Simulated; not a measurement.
# Simulated STM of Ag(110)-(1x2)-Si surface alloy, part 3 of 3

Wanted: filled- and empty-state images of Ag(110)-(1x2)-Si surface alloy.

Plane-wave DFT, PBE-D3(BJ), built-in PAW (the session's first sound run).

So far, work function, upper face (eV): step 2 (relaxation) 4.34; step 3 (images and spectra) 4.32.

## 4. A changed input

Level of this step: plane-wave DFT, PBE-D3(BJ), built-in PAW; Tersoff-Hamann images.

A run with a changed input: it repeats the earlier run that gave the images with kpoints.mp_grid.grid from [8, 20, 1] to [2, 5, 1]; its output block differs too.

The input, input.yaml:

```yaml
crystal:
  lattice:
    - [8.18, 0.0, 0.0]
    - [0.0, 2.8920667351, 0.0]
    - [0.0, 0.0, 23.0841334701]
  atoms:
    - { symbol: Ag, position: [0.0, 0.0, 0.3682182834] }
    - { symbol: Ag, position: [0.5, 0.0, 0.3682182834] }
    - { symbol: Ag, position: [0.25, 0.5, 0.4308601568] }
    - { symbol: Ag, position: [0.75, 0.5, 0.4308601568] }
    - { symbol: Ag, position: [0.0, 0.0, 0.4940103007] }
    - { symbol: Ag, position: [0.5, 0.0, 0.4917380052] }
    - { symbol: Ag, position: [0.255434819, 0.5, 0.5602535795] }
    - { symbol: Ag, position: [0.744565181, 0.5, 0.5602535795] }
    - { symbol: Ag, position: [0.0, 0.0, 0.6162550406] }
    - { symbol: Si, position: [0.5, 0.0, 0.604584945] }
kpoints:
  mp_grid: { grid: [2, 5, 1] }
hamiltonian:
  xc: pbe
  dispersion: d3bj
scf:
  occupations: { method: fermi_dirac, width: 0.05 }
  convergence: { dr2_threshold: 1.0e-09 }
  n_extra_bands: 22
efield:
  axis: 3
  dipole_correction: true
  ramp_position: 0.97
  ramp_width: 0.06
output:
  band_densities: [{ e_range: [-1.0, 0] }, { e_range: [0, 1.0] }]
  write_potential: true
  write_density: true
  volumetric_format: npy
```

Run with:

```sh
> dft run input.yaml --threads 4 --pin off --max-ram 6144MiB --backend cpu --events-out ev --progress --plain --runs-dir out
```

Numbers of over 12 decimals in the logs are rounded to 6 here.

The log of the run:

```text
[...]
Crystal: 10 atoms, lattice volume = 546.104 Å³
Basis set: ecut = 420 eV, 10683 PW (Γ)
Bands: 110, of which v1, the nominal top of the filled ones, is band 88 counted from 1 (87 counted from 0)
Symmetry: 4 space group operations
[...]
k-points: 6 of 10
[...]
SCF iter   1: F=—  HF=-68951.779342 eV  |F-HF|=—  |Δ(HF+E_count)|=         —  Δρ=2.19e-3  dr2=7.98e-2  ethr=1.77e-3  p=-0.043 e·Å  D=-1.42e-2 V/Å  ΔV_dip=0.33 eV  dr2_dipole=2.27e-4  V_vac-E_F(+/−)=4.48/4.15 eV  ⟨swp⟩=7.5  Hψ=2819  notcnv=0  defer=43
[...]
SCF iter  12: F=-68951.777326 eV  HF=-68951.777326 eV  |F-HF|=1.46e-10  |Δ(HF+E_count)|=   1.25e-9  Δρ=1.48e-7  dr2=1.42e-10  ethr=1.00e-12  p=-0.040 e·Å  D=-1.33e-2 V/Å  ΔV_dip=0.31 eV  dr2_dipole=1.54e-13  V_vac-E_F(+/−)=4.39/4.08 eV  ⟨swp⟩=15.8  Hψ=2820  notcnv=0
SCF 1 converged in 12 iterations: F = -68951.777326 eV  dr2 = 1.42e-10
[...]
SCF converged after 12 iterations
Free energy (F): -68951.777326 eV
[...]
Internal energy: -68951.746054 eV  (E = F + TS)
E sigma→0 (E₀):  -68951.761690 eV
Entropy (-TS):   -0.031272 eV (-3.127 meV/atom)
Fermi energy:    2.218795 eV
Dipole field:    D = -0.013340 V/Å  (p = -0.040258 e·Å, saw-weighted, corrected)
Work function:   Φ+ = 4.3864 eV   Φ− = 4.0784 eV
[...]
--- Band table (eV; the first three rows and the last of 6) ---
  k-point 0: bands = [... 84 lower, -0.5387, -0.3372, 0.0526, 0.4563, 1.8459, 2.1709, 2.9734, 3.7167, ... 18 higher]
  k-point 1: bands = [... 84 lower, -0.0323, 0.3998, 1.1059, 1.5085, 2.4787, 3.6467, 3.6516, 4.6484, ... 18 higher]
  k-point 2: bands = [... 84 lower, 1.4671, 1.7163, 2.2603, 3.3371, 3.5721, 3.8868, 4.5292, 5.5546, ... 18 higher]
  k-point 5: bands = [... 84 lower, 1.3323, 1.7397, 2.6107, 3.6394, 4.1716, 4.6101, 4.6716, 5.2335, ... 18 higher]
--- Band densities, each state counted as filled ---
  window                                       electrons  max residual (eV)  cut levels
  e_range: [-1, 0]                              3.400000             2.7e-6           0
  e_range: [0, 1]                               2.200000             5.1e-5           0
```

The job ended after 12 s (4 threads of Intel Xeon Platinum 8259CL at 2.50GHz (Skylake/Cascade Lake), shared host; peak memory 1.5 GiB; 47 s of CPU time).

```csv
quantity,this run,earlier run,difference
"work function, upper face (eV)",4.386,4.316,0.070
"work function, lower face (eV)",4.078,4.080,-0.0015
dipole along the normal (e·Å),-0.04026,-0.03093,-0.0093
decay constant at -1 V (Å⁻¹),1.218,1.208,0.0099
"corrugation at -1 V, setpoint from 2.5 Å (Å)",0.6911,0.7024,-0.011
decay constant at +1 V (Å⁻¹),1.038,1.046,-0.0083
"corrugation at +1 V, setpoint from 2.5 Å (Å)",0.7888,0.8527,-0.064
```

What moves beyond 0.01 in its unit (for the dipole 0.5 % and 5e-5 e·Å, for corrugations under 0.1 Å a tenth of their size): dipole along the normal (-0.00933 e·Å), work function, upper face (+0.0699 eV), corrugation at +1 V, setpoint from 2.5 Å (-0.0639 Å) and corrugation at -1 V, setpoint from 2.5 Å (-0.0113 Å).

The change shows in the results, which are not taken further.

## 5. Varying the input

Another changed input: it repeats the earlier run that gave the images with efield.dipole_correction from true to false and efield.amplitude to 0.1; its output block differs too.

Changes to input.yaml since step 4:

```diff
@@ -17,3 +17,3 @@
 kpoints:
-  mp_grid: { grid: [2, 5, 1] }
+  mp_grid: { grid: [8, 20, 1] }
 hamiltonian:
@@ -27,5 +27,6 @@
   axis: 3
-  dipole_correction: true
+  dipole_correction: false
   ramp_position: 0.97
   ramp_width: 0.06
+  amplitude: 0.1
 output:
```

The log of the run:

```text
[...]
Crystal: 10 atoms, lattice volume = 546.104 Å³
Basis set: ecut = 420 eV, 10683 PW (Γ)
Bands: 110, of which v1, the nominal top of the filled ones, is band 88 counted from 1 (87 counted from 0)
Symmetry: 4 space group operations
[...]
k-points: 55 of 160
[...]
SCF iter   1: F=—  HF=-68951.606461 eV  |F-HF|=—  |Δ(HF+E_count)|=         —  Δρ=3.00e-3  dr2=1.62e0  ethr=1.77e-3  p=-0.043 e·Å  V_vac-E_F(+/−)=5.23/3.09 eV  ⟨swp⟩=7.5  Hψ=26053  notcnv=0  defer=405
[...]
SCF iter  11: F=-68951.528152 eV  HF=-68951.528152 eV  |F-HF|=1.46e-10  |Δ(HF+E_count)|=   2.42e-9  Δρ=2.11e-7  dr2=2.90e-10  ethr=1.00e-12  p=0.126 e·Å  V_vac-E_F(+/−)=5.22/3.19 eV  ⟨swp⟩=16.2  Hψ=26274  notcnv=0
SCF 1 converged in 11 iterations: F = -68951.528152 eV  dr2 = 2.90e-10
[...]
SCF converged after 11 iterations
Free energy (F): -68951.528152 eV
[...]
Internal energy: -68951.498147 eV  (E = F + TS)
E sigma→0 (E₀):  -68951.513150 eV
Entropy (-TS):   -0.030005 eV (-3.000 meV/atom)
Fermi energy:    2.269373 eV
Dipole field:    D = 0.041854 V/Å  (p = 0.126314 e·Å, saw-weighted)
Work function:   not extracted (applied field tilts the vacuum); planar V_es + V_field profile in the machine report
[...]
--- Band table (eV; the first three rows and the last of 55) ---
  k-point 0: bands = [... 84 lower, -0.6470, -0.4409, -0.0335, 0.3498, 1.7674, 2.0752, 2.8997, 3.6234, ... 18 higher]
  k-point 1: bands = [... 84 lower, -0.6619, -0.3015, 0.0427, 0.4458, 1.8098, 2.1953, 2.9468, 3.6899, ... 18 higher]
  k-point 2: bands = [... 84 lower, -0.5652, -0.1181, 0.2826, 0.6894, 1.9343, 2.5209, 3.0839, 3.8839, ... 18 higher]
  k-point 54: bands = [... 84 lower, 2.2853, 2.5575, 2.7155, 3.3476, 3.5248, 3.6925, 4.6652, 5.1365, ... 18 higher]
--- Band densities, each state counted as filled ---
  window                                       electrons  max residual (eV)  cut levels
  e_range: [-1, 0]                              3.037500             5.0e-6           0
  e_range: [0, 1]                               3.400000             1.2e-4           0
```

The job ended after 1.8 min (4 threads; peak memory 3.7 GiB).

```csv
quantity,this run,earlier run,difference
dipole along the normal (e·Å),0.1263,-0.03093,0.16
decay constant at -1 V (Å⁻¹),1.261,1.208,0.053
"corrugation at -1 V, setpoint from 2.5 Å (Å)",0.6807,0.7024,-0.022
decay constant at +1 V (Å⁻¹),1.112,1.046,0.066
"corrugation at +1 V, setpoint from 2.5 Å (Å)",0.8208,0.8527,-0.032
```

The applied field differs between the two, so the dipoles differ in any case.

With the dipole correction off, the periodic images add a field of their own to the typed one.

Besides the dipole, what moves beyond 0.01 in its unit (for the dipole 0.5 % and 5e-5 e·Å, for corrugations under 0.1 Å a tenth of their size): decay constant at +1 V (+0.0664 Å⁻¹), decay constant at -1 V (+0.0534 Å⁻¹), corrugation at +1 V, setpoint from 2.5 Å (-0.0319 Å) and corrugation at -1 V, setpoint from 2.5 Å (-0.0217 Å).

These numbers are not those of the isolated slab.

## 6. Results

```json
{
 "work function": "4.32 eV",
 "filled states, sample bias -0.3 V, setpoint the mean density at 2.5 Å": "corrugation 0.66 Å, highest over Si",
 "filled states, sample bias -0.3 V, setpoint the mean density at 4 Å": "corrugation 0.34 Å, highest over Si",
 "filled states, sample bias -1 V, setpoint the mean density at 2.5 Å": "corrugation 0.70 Å, highest over Ag",
 "filled states, sample bias -1 V, setpoint the mean density at 4 Å": "corrugation 0.39 Å, highest over Ag",
 "filled states, sample bias -2 V, setpoint the mean density at 2.5 Å": "corrugation 0.62 Å, highest over Ag",
 "filled states, sample bias -2 V, setpoint the mean density at 4 Å": "corrugation 0.37 Å, highest over Ag",
 "empty states, sample bias +0.3 V, setpoint the mean density at 2.5 Å": "corrugation 0.82 Å, highest over Si",
 "empty states, sample bias +0.3 V, setpoint the mean density at 4 Å": "corrugation 0.36 Å, highest over Si",
 "empty states, sample bias +1 V, setpoint the mean density at 2.5 Å": "corrugation 0.85 Å, highest over Ag",
 "empty states, sample bias +1 V, setpoint the mean density at 4 Å": "corrugation 0.49 Å, highest over Ag",
 "empty states, sample bias +2 V, setpoint the mean density at 2.5 Å": "corrugation 1.3 Å, highest over Ag",
 "empty states, sample bias +2 V, setpoint the mean density at 4 Å": "corrugation 0.99 Å, highest over Ag"
}
```

What this shows: The bright spots lie over Si or, by bias and height, over Ag in the filled states and over Si or, by bias and height, over Ag in the empty states, with corrugations from 0.34 to 1.3 Å. Between 3 and 5 Å the density falls as exp(−2κz) with κ from 0.97 to 1.23 Å⁻¹, so the current drops by a factor of 6.9 to 12 per ångström. The Tersoff-Hamann model takes an s-wave tip and leaves out forces between tip and sample. Images nearer than 3 Å are at the edge of what it can describe. The in-plane cell was held at the value typed in, not relaxed. Spin-orbit coupling is left out, which matters for the bands of elements this heavy.

[Logs are printed without paths, hosts, clocks, repeated set-up lines and the standing remarks that a program may print on its own settings, such as how far it seeks lower states.]

[Hosts, paths, dates, database ids (printed as entryN), source tags and the programs' standing remarks are cut or masked in the printed files.]
